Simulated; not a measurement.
# Cr(100) / 4 layers LiF / Cr(100) under bias, part 2 of 2

Wanted: I(V), the biased transmission and the potential profile of Cr(100) / 4 layers LiF / Cr(100).

unnamed code; plane-wave DFT, PBE+D3(BJ), PAW files; relaxation of a short slab with its lowest layers held; PAW set soft_1 (the session's first sound run).

So far. Step 2 (Relaxing the junction's middle): One spacing between layers goes from 2.90 Å at the start to 2.04 Å. The largest force component on a free atom ends at 0.024 eV/Å, under the tolerance of 0.03, after 16 steps.

### Step 3. Current against voltage

Bulk layers are now laid under and over the relaxed middle, so that the leads repeat exactly. The density is solved on a 7×7 mesh with one point along the slab's normal, since vacuum closes the cell; the transmission takes a finer 18×18 mesh, because tunnelling weighs small parts of the zone. The current is taken at 300 K, and the energy step of 0.036 eV resolves that Fermi function; the density is filled with the wider smearing of 0.1 eV, which the coarser mesh needs. The outer part of each lead acts as a reservoir.

This step: plane-wave DFT, PBE, PAW files; density and current solved under bias between two reservoirs (Landauer), middle relaxed in a short slab, bulk layers laid on; PAW set soft_1.

System of this step: Cr(100) / 4 layers LiF / Cr(100). The cell holds 39 atoms: 31 Cr, 4 F and 4 Li. Its edges and angles: a = 2.884 Å, b = 2.884 Å, c = 65.462 Å, α = 90.0°, β = 90.0°, γ = 90.0°. It derives from LiF and Cr. Regions: left lead, 16 atoms (16 Cr); barrier, 8 atoms (4 F and 4 Li); right lead, 15 atoms (15 Cr). Vacuum lies along c.

The input, input.yaml:

```yaml
crystal:
  lattice:
    - [2.8839, 0.0, 0.0]
    - [0.0, 2.8839, 0.0]
    - [0.0, 0.0, 65.4622997353]
  atoms:
    - { symbol: Cr, position: [0.5, 0.5, 0.1069317764] }
    - { symbol: Cr, position: [0.0, 0.0, 0.1289589586] }
    - { symbol: Cr, position: [0.5, 0.5, 0.1509861407] }
    - { symbol: Cr, position: [0.0, 0.0, 0.1730133229] }
    - { symbol: Cr, position: [0.5, 0.5, 0.195040505] }
    - { symbol: Cr, position: [0.0, 0.0, 0.2170676872] }
    - { symbol: Cr, position: [0.5, 0.5, 0.2390948693] }
    - { symbol: Cr, position: [0.0, 0.0, 0.2611220515] }
    - { symbol: Cr, position: [0.5, 0.5, 0.2831492336] }
    - { symbol: Cr, position: [0.0, 0.0, 0.3051764158] }
    - { symbol: Cr, position: [0.5, 0.5, 0.3272035979] }
    - { symbol: Cr, position: [0.0, 0.0, 0.34923078] }
    - { symbol: Cr, position: [0.5, 0.5, 0.3712579622] }
    - { symbol: Cr, position: [0.0, 0.0, 0.3932851443] }
    - { symbol: Cr, position: [0.5, 0.5, 0.4158024733] }
    - { symbol: Cr, position: [0.0, 0.0, 0.4342102626] }
    - { symbol: F, position: [0.0, 0.0, 0.4668623164] }
    - { symbol: Li, position: [0.5, 0.5, 0.4656170775] }
    - { symbol: F, position: [0.5, 0.5, 0.496604331] }
    - { symbol: Li, position: [0.0, 0.0, 0.4970696625] }
    - { symbol: F, position: [0.0, 0.0, 0.5270021523] }
    - { symbol: Li, position: [0.5, 0.5, 0.5268296239] }
    - { symbol: F, position: [0.5, 0.5, 0.5567685929] }
    - { symbol: Li, position: [0.0, 0.0, 0.5583047827] }
    - { symbol: Cr, position: [0.5, 0.5, 0.5894690244] }
    - { symbol: Cr, position: [0.0, 0.0, 0.6067148557] }
    - { symbol: Cr, position: [0.5, 0.5, 0.6287420378] }
    - { symbol: Cr, position: [0.0, 0.0, 0.65076922] }
    - { symbol: Cr, position: [0.5, 0.5, 0.6727964021] }
    - { symbol: Cr, position: [0.0, 0.0, 0.6948235842] }
    - { symbol: Cr, position: [0.5, 0.5, 0.7168507664] }
    - { symbol: Cr, position: [0.0, 0.0, 0.7388779485] }
    - { symbol: Cr, position: [0.5, 0.5, 0.7609051307] }
    - { symbol: Cr, position: [0.0, 0.0, 0.7829323128] }
    - { symbol: Cr, position: [0.5, 0.5, 0.804959495] }
    - { symbol: Cr, position: [0.0, 0.0, 0.8269866771] }
    - { symbol: Cr, position: [0.5, 0.5, 0.8490138593] }
    - { symbol: Cr, position: [0.0, 0.0, 0.8710410414] }
    - { symbol: Cr, position: [0.5, 0.5, 0.8930682236] }
kpoints:
  mp_grid: { grid: [7, 7, 1] }
hamiltonian:
  xc: pbe
  pseudopotentials: { kind: paw, paw: { folder: soft_1 } }
scf:
  occupations: { method: fermi_dirac, width: 0.1 }
  max_iter: 80
output:
  current_voltage:
    leads: [[5, 7], [32, 34]]
    bias: [0.25, 0.5, 1.0]
    kmesh: [18, 18]
    de: 0.036
    electrode_ends: [15, 24]
  write_potential: true
  write_density: true
  volumetric_format: npy
  elf: true
```

The run is started by

```sh
dft run input.yaml --threads 4 --pin off --max-ram 15360MiB --backend cpu --events-out ev --progress --plain --runs-dir out
```

Numbers of over 12 decimals in the logs are rounded to 6 here.

The program printed:

```text
[...]
Crystal: 39 atoms, lattice volume = 544.442 Å³
Basis set: ecut = 420 eV, 10583 PW (Γ)
Bands: 285, of which v1, the nominal top of the filled ones, is band 237 counted from 1 (236 counted from 0)
Symmetry: 8 space group operations
[...]
k-points: 10 of 49
[...]
SCF iter   1: F=—  HF=-108826.264019 eV  |F-HF|=—  |Δ(HF+E_count)|=         —  Δρ=2.17e-1  dr2=1.52e3  ethr=3.10e-3  ⟨swp⟩=6.9  Hψ=11210  notcnv=0
[...]
SCF iter  18: F=-108767.122506 eV  HF=-108767.122506 eV  |F-HF|=4.71e-8  |Δ(HF+E_count)|=   1.75e-8  Δρ=2.13e-6  dr2=6.24e-8  ethr=2.11e-11  ⟨swp⟩=13.3  Hψ=8783  notcnv=0
SCF 1 converged in 18 iterations: F = -108767.122506 eV  dr2 = 6.24e-8
[...]
bias +0 V, iteration  1: dr2 2.62e-2 eV, mean Fermi level 12.7869 eV
bias +0 V, iteration  2: dr2 7.46e-3 eV, mean Fermi level 12.7905 eV
bias +0 V, iteration  3: dr2 1.83e-3 eV, mean Fermi level 12.7885 eV
bias +0 V, iteration  4: dr2 3.59e-4 eV, mean Fermi level 12.7887 eV
bias +0 V, iteration  5: dr2 5.75e-5 eV, mean Fermi level 12.7890 eV
bias +0 V, iteration  6: dr2 3.95e-6 eV, mean Fermi level 12.7891 eV
bias +0 V, iteration  7: dr2 4.92e-7 eV, mean Fermi level 12.7892 eV
bias +0 V, iteration  8: dr2 1.19e-7 eV, mean Fermi level 12.7892 eV
bias +0 V, iteration  9: dr2 3.06e-8 eV, mean Fermi level 12.7893 eV
bias +0.25 V, iteration  1: dr2 3.50e2 eV, mean Fermi level 12.7860 eV
bias +0.25 V, iteration  2: dr2 8.18e1 eV, mean Fermi level 12.7878 eV
bias +0.25 V, iteration  3: dr2 1.38e0 eV, mean Fermi level 12.7828 eV
bias +0.25 V, iteration  4: dr2 2.24e-2 eV, mean Fermi level 12.7865 eV
bias +0.25 V, iteration  5: dr2 2.62e-3 eV, mean Fermi level 12.7860 eV
bias +0.25 V, iteration  6: dr2 6.12e-4 eV, mean Fermi level 12.7861 eV
bias +0.25 V, iteration  7: dr2 1.90e-4 eV, mean Fermi level 12.7862 eV
bias +0.25 V, iteration  8: dr2 3.12e-5 eV, mean Fermi level 12.7862 eV
bias +0.25 V, iteration  9: dr2 1.05e-5 eV, mean Fermi level 12.7862 eV
bias +0.25 V, iteration 10: dr2 1.51e-6 eV, mean Fermi level 12.7862 eV
bias +0.25 V, iteration 11: dr2 1.96e-7 eV, mean Fermi level 12.7862 eV
bias +0.25 V, iteration 12: dr2 2.86e-8 eV, mean Fermi level 12.7862 eV
bias +0.5 V, iteration  1: dr2 9.38e-6 eV, mean Fermi level 12.7833 eV
bias +0.5 V, iteration  2: dr2 1.08e-6 eV, mean Fermi level 12.7832 eV
bias +0.5 V, iteration  3: dr2 1.04e-6 eV, mean Fermi level 12.7832 eV
bias +0.5 V, iteration  4: dr2 1.20e-6 eV, mean Fermi level 12.7832 eV
bias +0.5 V, iteration  5: dr2 4.91e-7 eV, mean Fermi level 12.7832 eV
bias +0.5 V, iteration  6: dr2 9.81e-8 eV, mean Fermi level 12.7832 eV
bias +1 V, iteration  1: dr2 7.98e-5 eV, mean Fermi level 12.7773 eV
bias +1 V, iteration  2: dr2 2.75e-5 eV, mean Fermi level 12.7772 eV
bias +1 V, iteration  3: dr2 5.44e-6 eV, mean Fermi level 12.7772 eV
bias +1 V, iteration  4: dr2 4.54e-6 eV, mean Fermi level 12.7772 eV
bias +1 V, iteration  5: dr2 1.91e-6 eV, mean Fermi level 12.7772 eV
bias +1 V, iteration  6: dr2 7.65e-7 eV, mean Fermi level 12.7771 eV
bias +1 V, iteration  7: dr2 9.67e-8 eV, mean Fermi level 12.7771 eV
transmission: 204 of 1980 steps passed
transmission: 396 of 1980 steps passed
[...]
transmission: 1980 of 1980 steps passed
[...]
SCF converged after 18 iterations
Free energy (F): -108767.122506 eV
[...]
Internal energy: -108766.041866 eV  (E = F + TS)
E sigma→0 (E₀):  -108766.582186 eV
Entropy (-TS):   -1.080641 eV (-27.709 meV/atom)
Fermi energy:    12.787946 eV
[...]
--- Band table (eV; the first three rows and the last of 10) ---
  k-point 0: bands = [... 233 lower, 12.4642, 12.5054, 12.5623, 12.5623, 12.5742, 12.6099, 12.6103, 12.6707, ... 44 higher]
  k-point 1: bands = [... 233 lower, 12.6541, 12.6866, 12.7887, 12.7958, 12.7964, 12.8723, 12.8856, 12.8963, ... 44 higher]
  k-point 2: bands = [... 233 lower, 12.5679, 12.6324, 12.6975, 12.8237, 12.9067, 12.9254, 12.9546, 13.0318, ... 44 higher]
  k-point 9: bands = [... 233 lower, 13.4520, 13.4755, 13.5272, 13.6136, 13.6984, 13.6987, 13.6997, 13.6999, ... 44 higher]
--- Current–voltage curve ---
  leads      : [5, 7] from 7.00 to 25.75 and [32, 34] from 39.72 to 58.46 Å, reservoirs outside 18.93 and 46.53
  electrodes : end at 28.42 and 38.59 Å
  density    : 553 bands, filled at a thermal energy of 1.000e-1 eV; current at 300 K
  bias (V)   current (A)   every other point   every other energy   edges, levels   drop (V)   electrons moved   misfit (meV)   iterations
        +0      0.0000e0            0.0000e0             0.0000e0        0.0000e0     +0.000            0.00e0           69.1   9
     +0.25    9.6451e-11          1.3080e-10           9.6389e-11      2.3884e-10     +0.249           1.77e-3           68.6   12
      +0.5    2.0650e-10          2.5344e-10           2.0696e-10      9.6004e-10     +0.498           3.54e-3           68.0   6
        +1    2.9906e-10          3.1197e-10           2.9917e-10       8.9603e-9     +0.996           7.09e-3           67.0   7
  At 0 V the conductance is 3.4891e-10 S, 4.1952e9 S/m².
```

It took 33 min on 4 threads of Arm Neoverse V2, shared host; peak memory 7 GiB.

This step gave:

| Property | Result |
| --- | --- |
| free energy | -108767.1225 eV |
| energy at zero smearing | -108766.5822 eV |
| Fermi energy | 12.79 eV |
| conductance at 0 V | 4.20e9 S/m² |
| conductance at 0 V per cell | 4.50e-6 G₀ |
| current at 0.25 V | 9.65e-11 A |
| voltage drop at 0.25 V | 0.2490 V |
| current at 0.5 V | 2.06e-10 A |
| voltage drop at 0.5 V | 0.4981 V |
| current at 1 V | 2.99e-10 A |
| voltage drop at 1 V | 0.9964 V |
| cell area | 8.317 Å² |
| I/V at the lowest positive bias, per cell | 4.98e-6 G₀ |

Cell area 8.317 Å². Current through one cell, I against bias:

| bias (V) | current through one cell, I (pA) |
| --- | --- |
| 0.000 | 0 |
| 0.250 | 96.5 |
| 0.500 | 206 |
| 1.000 | 299 |

Curves for up to five of the biases; the window between the two Fermi levels is ±V/2. The transmission per spin, zone mean by energy, zero at the mean Fermi level; read off at these points:

```csv
energy (eV),0 V,0.25 V,0.5 V,1 V
-0.792,-,-,-,2.7e-5
-0.720,-,-,-,1.8e-5
-0.648,-,-,-,1.4e-5
-0.540,-,-,1.5e-5,7.5e-6
-0.468,-,-,1.3e-5,6.0e-6
-0.396,-,1.4e-5,1.1e-5,9.0e-6
-0.324,-,1.2e-5,9.9e-6,4.5e-6
-0.252,4.1e-5,1.2e-5,7.5e-6,4.6e-6
-0.144,7.9e-6,7.5e-6,9.9e-6,4.7e-6
-0.072,5.6e-6,7.1e-6,5.8e-6,4.3e-6
0.000,4.3e-6,3.3e-6,4.9e-6,3.9e-6
0.072,4.3e-6,3.2e-6,7.5e-6,3.0e-6
0.144,3.4e-6,3.2e-6,2.6e-6,3.1e-6
0.252,3.2e-6,2.9e-6,2.4e-6,2.6e-6
0.324,-,2.8e-6,1.9e-6,2.3e-6
0.396,-,2.2e-6,1.8e-6,8.7e-7
0.468,-,-,1.4e-6,7.3e-7
0.540,-,-,1.2e-6,8.8e-7
0.648,-,-,-,4.9e-7
0.720,-,-,-,8.1e-7
0.792,-,-,-,3.0e-6
```

Open channels of the leads at 0 V, zone mean against energy, zero at the Fermi level:

```csv
energy (eV),channels left,channels right
-0.288,1.19,1.22
-0.252,1.22,1.22
-0.216,1.19,1.22
-0.180,1.23,1.19
-0.144,1.23,1.23
-0.108,1.31,1.28
-0.072,1.43,1.40
-0.036,1.35,1.41
0.000,1.29,1.31
0.036,1.34,1.29
0.072,1.33,1.36
0.108,1.33,1.38
0.144,1.34,1.34
0.180,1.28,1.35
0.216,1.55,1.55
0.252,1.60,1.60
0.288,1.69,1.62
```

Hartree potential energy less that at 0 V, planar mean against z:

```
z (Å)  0.25 V (eV)  0.5 V (eV)  1 V (eV)
    0     -0.00343    -0.00688   -0.0130
    2       0.0476      0.0952     0.191
    4       0.0972       0.194     0.390
    6        0.124       0.249     0.498
    8        0.122       0.244     0.488
   10        0.122       0.244     0.488
   12        0.122       0.244     0.488
   14        0.122       0.244     0.488
   16        0.122       0.244     0.487
   18        0.122       0.244     0.487
   20        0.122       0.244     0.488
   22        0.122       0.244     0.488
   24        0.122       0.244     0.488
   26        0.122       0.244     0.488
   28        0.122       0.244     0.488
   30        0.101       0.201     0.402
   32       0.0419      0.0838     0.168
   34      -0.0201     -0.0402   -0.0805
   36      -0.0819      -0.164    -0.328
   38       -0.127      -0.255    -0.509
   40       -0.128      -0.255    -0.511
   42       -0.128      -0.256    -0.512
   44       -0.128      -0.255    -0.511
   46       -0.127      -0.254    -0.509
   48       -0.127      -0.254    -0.507
   50       -0.128      -0.255    -0.510
   52       -0.128      -0.256    -0.512
   54       -0.128      -0.256    -0.513
   56       -0.128      -0.256    -0.513
   58       -0.128      -0.255    -0.512
   60       -0.129      -0.258    -0.516
   62      -0.0912      -0.182    -0.364
   64      -0.0408     -0.0815    -0.162
```

ELF in the ca plane at fractional y = 0.500, with atoms of Cr and Li and F within 0.2 Å of it. It is the smooth field of the valence electrons, not physical close to the nuclei.

Ten even steps from '0' (0.14 × 1e-1) to '9' (9.61 × 1e-1), each cell a mean:
```
44442224444322344442000000121000000001110122
34421212343211224542000002576510000026762012
24224652242256522553024104788730241058785125
13226972131279721463079506866850794178677127
13226862242268621453058305877840582168776126
24323332343233323553001003787620010047874013
44431113444311234442000000344200000013431011
43444344434433444432000000000000000000000134
```
Columns run along c (16.0 Å, from fractional 0.34 to 0.59 of the cell), rows up along a (2.9 Å). Atoms in or near the plane, at fractional coordinates: Cr at (0.37, 0.50), Cr at (0.42, 0.50), Li at (0.47, 0.50), F at (0.50, 0.50), Li at (0.53, 0.50), F at (0.56, 0.50).

Electrostatic potential energy in the ca plane at fractional y = 0.500, with atoms of Cr and Li and F within 0.2 Å of it. With pseudopotentials it is smooth inside the atoms' cores, unlike the true potential.

Values in eV, 5 rows by 16 columns, each cell a mean:
```
  8  13  10   9  13   9   9  14  13  12  14  14  13  12  13  13
-15  12  -9 -12  12 -11 -10  14   7  -4   7  -8   7  -4   5  -7
-16  10 -13 -15  11 -14 -13  13   2 -16  -1 -21   2 -16  -3 -20
 -9  13  -3  -6  13  -5  -4  14  10   4  11   3  10   4  10   3
 12  13  13  12  13  12  12  13  14  13  14  13  13  13  14  13
```
Columns run along c (16.0 Å, from fractional 0.33 to 0.57 of the cell; values clipped at the 3rd and 97th percentile), rows up along a (2.9 Å). Atoms in or near the plane, at fractional coordinates: Cr at (0.37, 0.50), Cr at (0.42, 0.50), Li at (0.47, 0.50), F at (0.50, 0.50), Li at (0.53, 0.50), F at (0.56, 0.50).

Valence density in the ca plane at fractional y = 0.500, with atoms of Cr and Li and F within 0.2 Å of it. It is the smooth field of the valence electrons, not physical close to the nuclei.

Ten steps, logarithmic in the rise over the least value, from '0' (0 e/Å³) to '9' (18 e/Å³), each cell a mean:
```
11111111111111221110000000000000000000000011
11123432111234321110000000233100000012321113
21136874211368741100035201466410452025763137
21248985212489851100167502688521675137974258
21147984212489841100156402587521564136874248
11125653111256531100012001354310120013542125
11112221111122221110000000111000000001110012
11111111111111111110000000000000000000000001
```
Columns run along c (16.0 Å, from fractional 0.34 to 0.59 of the cell), rows up along a (2.9 Å). Atoms in or near the plane, at fractional coordinates: Cr at (0.37, 0.50), Cr at (0.42, 0.50), Li at (0.47, 0.50), F at (0.50, 0.50), Li at (0.53, 0.50), F at (0.56, 0.50).

The biased cycles converged, and the potential of a lead differs from one period to the next by at most 69 meV, more than the few hundredths of an eV wanted.

By hand: at 1 V the transmission averages 3.8e-6 per spin between −V/2 and V/2, so I ≈ G0 T V = 7.748×10⁻⁵ S × 3.8e-6 × 1 V = 2.9e-10 A, against 3.0e-10 A from the program's sum.

### Step 4. Slope of the curve

This step: plane-wave DFT, PBE, PAW files; density and current solved under bias between two reservoirs (Landauer), differences of the sweep; PAW set soft_1.

The dI/dV by differences by bias:

```csv
bias (V),dI/dV by differences (G0 a cell)
0.125,5.0e-6
0.375,5.7e-6
0.750,2.4e-6
```

### Step 5. What came out

- conductance at 0 V: 4.2e9 S/m²
- current density at 0.25 V: 1.16e9 A/m²
- current density at 0.5 V: 2.48e9 A/m²
- current density at 1 V: 3.60e9 A/m²
- voltage drop at 1 V: 0.996 V

In words: The junction passes 3.6e9 A/m² at 1 V and has a conductance of 4.2e9 S/m² at 0 V. With 4.5e-6 G0 per surface cell the junction is in the tunnelling regime. 99.6 % of the bias falls between the cuts in the two leads at 1 V, the rest at the reservoirs. I/V changes by a factor of 0.78 from 0.25 to 1 V: the curve is sublinear. Inside the window of the last bias the transmission varies by a factor of 12, so the current hangs on where the levels lie against the Fermi energies. The leads' potential fails to repeat by up to 69 meV, more than the few hundredths of an eV wanted. The program's estimate of what unresolved edges and levels may hide is 30 times the current at worst; it passes a fifth at 0.25, 0.5 and 1 V, so those currents, and ratios taken from them, are uncertain by as much. On every other k-point the current differs by up to 36 % (at 0.25 V), so the mesh isn't converged. A semilocal functional makes the barrier's gap too small, which is expected to leave the current too high. The runs have no spin polarisation, although Cr can order magnetically, which would change the channels. The LiF is strained by 1.3 % in plane.

[Logs are printed without paths, hosts, clocks, repeated set-up lines and the standing remarks that a program may print on its own settings, such as how far it seeks lower states.]

[Hosts, paths, dates, database ids (printed as entryN), source tags and the programs' standing remarks are cut or masked in the printed files.]
